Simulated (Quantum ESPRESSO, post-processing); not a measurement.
# 2H-MoS2, 1 layer: k-mesh convergence, part 3 of 3

Wanted: the cheapest sound input for 2H-MoS2, 1 layer, from a series that sets result against time.

Quantum ESPRESSO 7.5; plane-wave DFT, PBE, PseudoDojo norm-conserving pseudopotentials.

So far. Step 5 (Ground state: 9×9×1 points): Counted from each run's own zero (the valence top), the vacuum level differs from the first run's by -15 meV. Step 6 (SCF with pw.x: 6×6×1 points): Counted from each run's own zero (the valence top), the vacuum level differs from the first run's by -19 meV.

**7. Self-consistent run: 4×4×1 points**

Contents of c5.in:

```
&control
  prefix = 'c5'
  outdir = './out'
  pseudo_dir = './pseudo'
  calculation = 'scf'
  tprnfor = .true.
/
&system
  ibrav = 0
  nat = 3
  ntyp = 2
  ecutwfc = 72
  ecutrho = 288
  occupations = 'smearing'
  smearing = 'fd'
  degauss = 0.004
  assume_isolated = 'esm'
  esm_bc = 'bc1'
/
&electrons
  conv_thr = 1e-07
  mixing_beta = 0.4
  electron_maxstep = 120
  mixing_mode = 'local-TF'
/
ATOMIC_SPECIES
  S   32.0600  S.dojo-sr-pbe-0.4.1-standard.upf
  Mo  95.9500  Mo.dojo-sr-pbe-0.4.1-standard.upf
CELL_PARAMETERS angstrom
  3.18000000000000 0.00000000000000 0.00000000000000
  -1.59000000000000 2.75396078403451 0.00000000000000
  0.00000000000000 0.00000000000000 20.26259773799958
ATOMIC_POSITIONS crystal
  S   0.333333333333 0.666666666667 -0.080507884038
  Mo  0.000000000000 0.000000000000 0.000000000000
  S   0.333333333333 0.666666666667 0.080507884038
K_POINTS automatic
  4 4 1 0 0 0
```

The run is started by

```
$ OMP_NUM_THREADS=1 mpirun -n 4 pw.x -nk 1 -in c5.in > c5.out
```

Log:

```text
[banner, memory and clock lines left out]
Program PWSCF v.7.5 starts
[...]
Message from routine setup:
[...]
number of electrons       =        26.00
     number of Kohn-Sham states=           17
     kinetic-energy cutoff     =      72.0000  Ry
     charge density cutoff     =     288.0000  Ry
[...]
number of k points=     4  Fermi-Dirac smearing, width (Ry)=  0.0040
[...]
Dense  grid:    98847 G-vectors     FFT dimensions: (  36,  36, 216)
[...]
negative rho (up, down):  4.874E-05 0.000E+00
     Starting wfcs are   18 randomized atomic wfcs
[...]
negative rho (up, down):  1.539E-04 0.000E+00
[...]
estimated scf accuracy    <       0.57384191 Ry
[...]
negative rho (up, down):  8.156E-04 0.000E+00
[...]
estimated scf accuracy    <       0.14387027 Ry
[...]
negative rho (up, down):  7.874E-04 0.000E+00
[...]
estimated scf accuracy    <       0.07530340 Ry
[...]
negative rho (up, down):  2.038E-03 0.000E+00
[...]
estimated scf accuracy    <       0.07860463 Ry
[...]
negative rho (up, down):  6.329E-03 0.000E+00
[...]
estimated scf accuracy    <       0.07074050 Ry
[...]
negative rho (up, down):  1.820E-03 0.000E+00
[...]
estimated scf accuracy    <       0.05062273 Ry
[...]
negative rho (up, down):  6.004E-05 0.000E+00
[...]
estimated scf accuracy    <       0.02778513 Ry
[...]
negative rho (up, down):  8.753E-06 0.000E+00
[...]
estimated scf accuracy    <       0.02633269 Ry
[...]
negative rho (up, down):  6.125E-06 0.000E+00
[...]
estimated scf accuracy    <       0.01700859 Ry
[...]
negative rho (up, down):  1.656E-04 0.000E+00
[...]
estimated scf accuracy    <       0.02270418 Ry
[...]
negative rho (up, down):  8.865E-04 0.000E+00
[...]
estimated scf accuracy    <       0.01706554 Ry
[...]
negative rho (up, down):  1.348E-03 0.000E+00
[...]
estimated scf accuracy    <       0.00575361 Ry
[...]
negative rho (up, down):  2.054E-03 0.000E+00
[...]
estimated scf accuracy    <       0.00522699 Ry
[...]
negative rho (up, down):  5.300E-04 0.000E+00
[...]
estimated scf accuracy    <       0.00286612 Ry
[...]
negative rho (up, down):  4.331E-04 0.000E+00
[...]
estimated scf accuracy    <       0.00155447 Ry
[...]
negative rho (up, down):  1.657E-04 0.000E+00
[...]
estimated scf accuracy    <       0.00031166 Ry
[...]
negative rho (up, down):  5.015E-05 0.000E+00
[...]
estimated scf accuracy    <       0.00047913 Ry
[...]
negative rho (up, down):  1.051E-04 0.000E+00
[...]
estimated scf accuracy    <       0.00003757 Ry
[...]
negative rho (up, down):  1.487E-05 0.000E+00
[...]
estimated scf accuracy    <       0.00008177 Ry
[...]
negative rho (up, down):  6.307E-07 0.000E+00
[...]
estimated scf accuracy    <       0.00009147 Ry
[...]
estimated scf accuracy    <       0.00000915 Ry
[...]
estimated scf accuracy    <       0.00000796 Ry
[...]
estimated scf accuracy    <       0.00000043 Ry
[...]
negative rho (up, down):  9.846E-07 0.000E+00
[...]
estimated scf accuracy    <       0.00000416 Ry
[...]
negative rho (up, down):  3.687E-06 0.000E+00
[...]
estimated scf accuracy    <       0.00001102 Ry
[...]
negative rho (up, down):  9.953E-06 0.000E+00
[...]
estimated scf accuracy    <       0.00000301 Ry
[...]
negative rho (up, down):  7.819E-06 0.000E+00
[...]
estimated scf accuracy    <       0.00000337 Ry
[...]
negative rho (up, down):  1.550E-06 0.000E+00
[...]
estimated scf accuracy    <       0.00000223 Ry
[...]
the Fermi energy is    -5.0531 ev
!    total energy              =    -184.89766536 Ry
     estimated scf accuracy    <       0.00000002 Ry
     smearing contrib. (-TS)   =      -0.00000000 Ry
     internal energy E=F+TS    =    -184.89766536 Ry
[...]
one-electron contribution =     683.18855594 Ry
     hartree contribution      =    -345.89000159 Ry
     xc contribution           =     -33.24299918 Ry
     ewald contribution        =    -488.95322054 Ry
     convergence has been achieved in  29 iterations
[...]
Total force =     0.064893     Total SCF correction =     0.000347
[...]
```

It took 23 s on 4 MPI ranks of Arm Neoverse V1, shared host; peak memory 0.29 GiB; 90 s of CPU time.

This step gave:

```
free energy                                                    : -2515.6609 eV
Fermi energy                                                   : -5.053 eV
valence top, on the run's zero                                 : -6.100 eV
conduction bottom, on the run's zero                           : -3.915 eV
gap by band count                                              : 2.185 eV
vacuum line at the lower end of the cell, over the valence top : 6.100 eV
vacuum line at the upper end of the cell, over the valence top : 6.100 eV
```

The program's own clock; routines nest. Time by routine:

```tsv
routine	wall time (s)	calls
PWSCF	21.99	1
electrons	21.52	1
c_bands	12.78	29
cegterg	12.35	116
h_psi	10.81	640
fftw	10.24	14206
vloc_psi	9.59	640
mix_rho	6.1	29
ffts	3.67	3473
sum_band	1.77	29
v_of_rho	0.88	30
calbec	0.62	656
h_psi:calbec	0.6	640
add_vuspsi	0.59	640
```

Counted from each run's own zero (the valence top), the vacuum level differs from the first run's by +242 meV.

**8. The series side by side**

All levels:

```tsv
level	vacuum level over the valence top (eV)	its change from the first (meV)	energy from the first (meV an atom)	SCF iterations	wall time (s)	peak memory (GiB)	CPU time (s)
23×23×1 points	5.858	0	0	32	262.6	0.71	1047
17×17×1 points	5.874	16.62	-7.71e-4	36	184.9	0.58	739
12×12×1 points	5.838	-20.02	0.002358	31	99.71	0.57	398.5
9×9×1 points	5.843	-15.28	0.01569	20	50.05	0.52	199.9
6×6×1 points	5.839	-19.05	0.3234	25	38.04	0.37	151.9
4×4×1 points	6.1	242	-16.9	29	22.53	0.29	89.86
```

**9. Results**

* vacuum level over the valence top of the mesh, 23×23×1 points: 5.858 eV
* vacuum level over the valence top of the mesh, 17×17×1 points: 5.874 eV
* vacuum level over the valence top of the mesh, 12×12×1 points: 5.838 eV
* vacuum level over the valence top of the mesh, 9×9×1 points: 5.843 eV
* vacuum level over the valence top of the mesh, 6×6×1 points: 5.839 eV
* vacuum level over the valence top of the mesh, 4×4×1 points: 6.100 eV

The vacuum level over the valence top of the mesh, 17×17×1 points is 5.874 eV. Over the series the energy moves by up to 16.9 meV an atom and the vacuum level by up to 242 meV. The finest mesh is no multiple of three and misses K, where sheets of this type often have their valence top, so it is no sound reference for this level: compare the meshes that hold K among themselves. The times come from a shared host and are rough. Peak memory is sampled during the run and can miss the peak. The geometry is as built, not relaxed.

[Logs are printed without paths, hosts, clocks, repeated set-up lines and the standing remarks that a program may print on its own settings, such as how far it seeks lower states.]

[Hosts, paths, dates, database ids (printed as entryN), source tags and the programs' standing remarks are cut or masked in the printed files.]

[Maps of the electrostatic potential energy from the unnamed code leave out the sawtooth potential of an applied field or a dipole correction, so their vacuum need not be flat; planar profiles and work functions include it.]
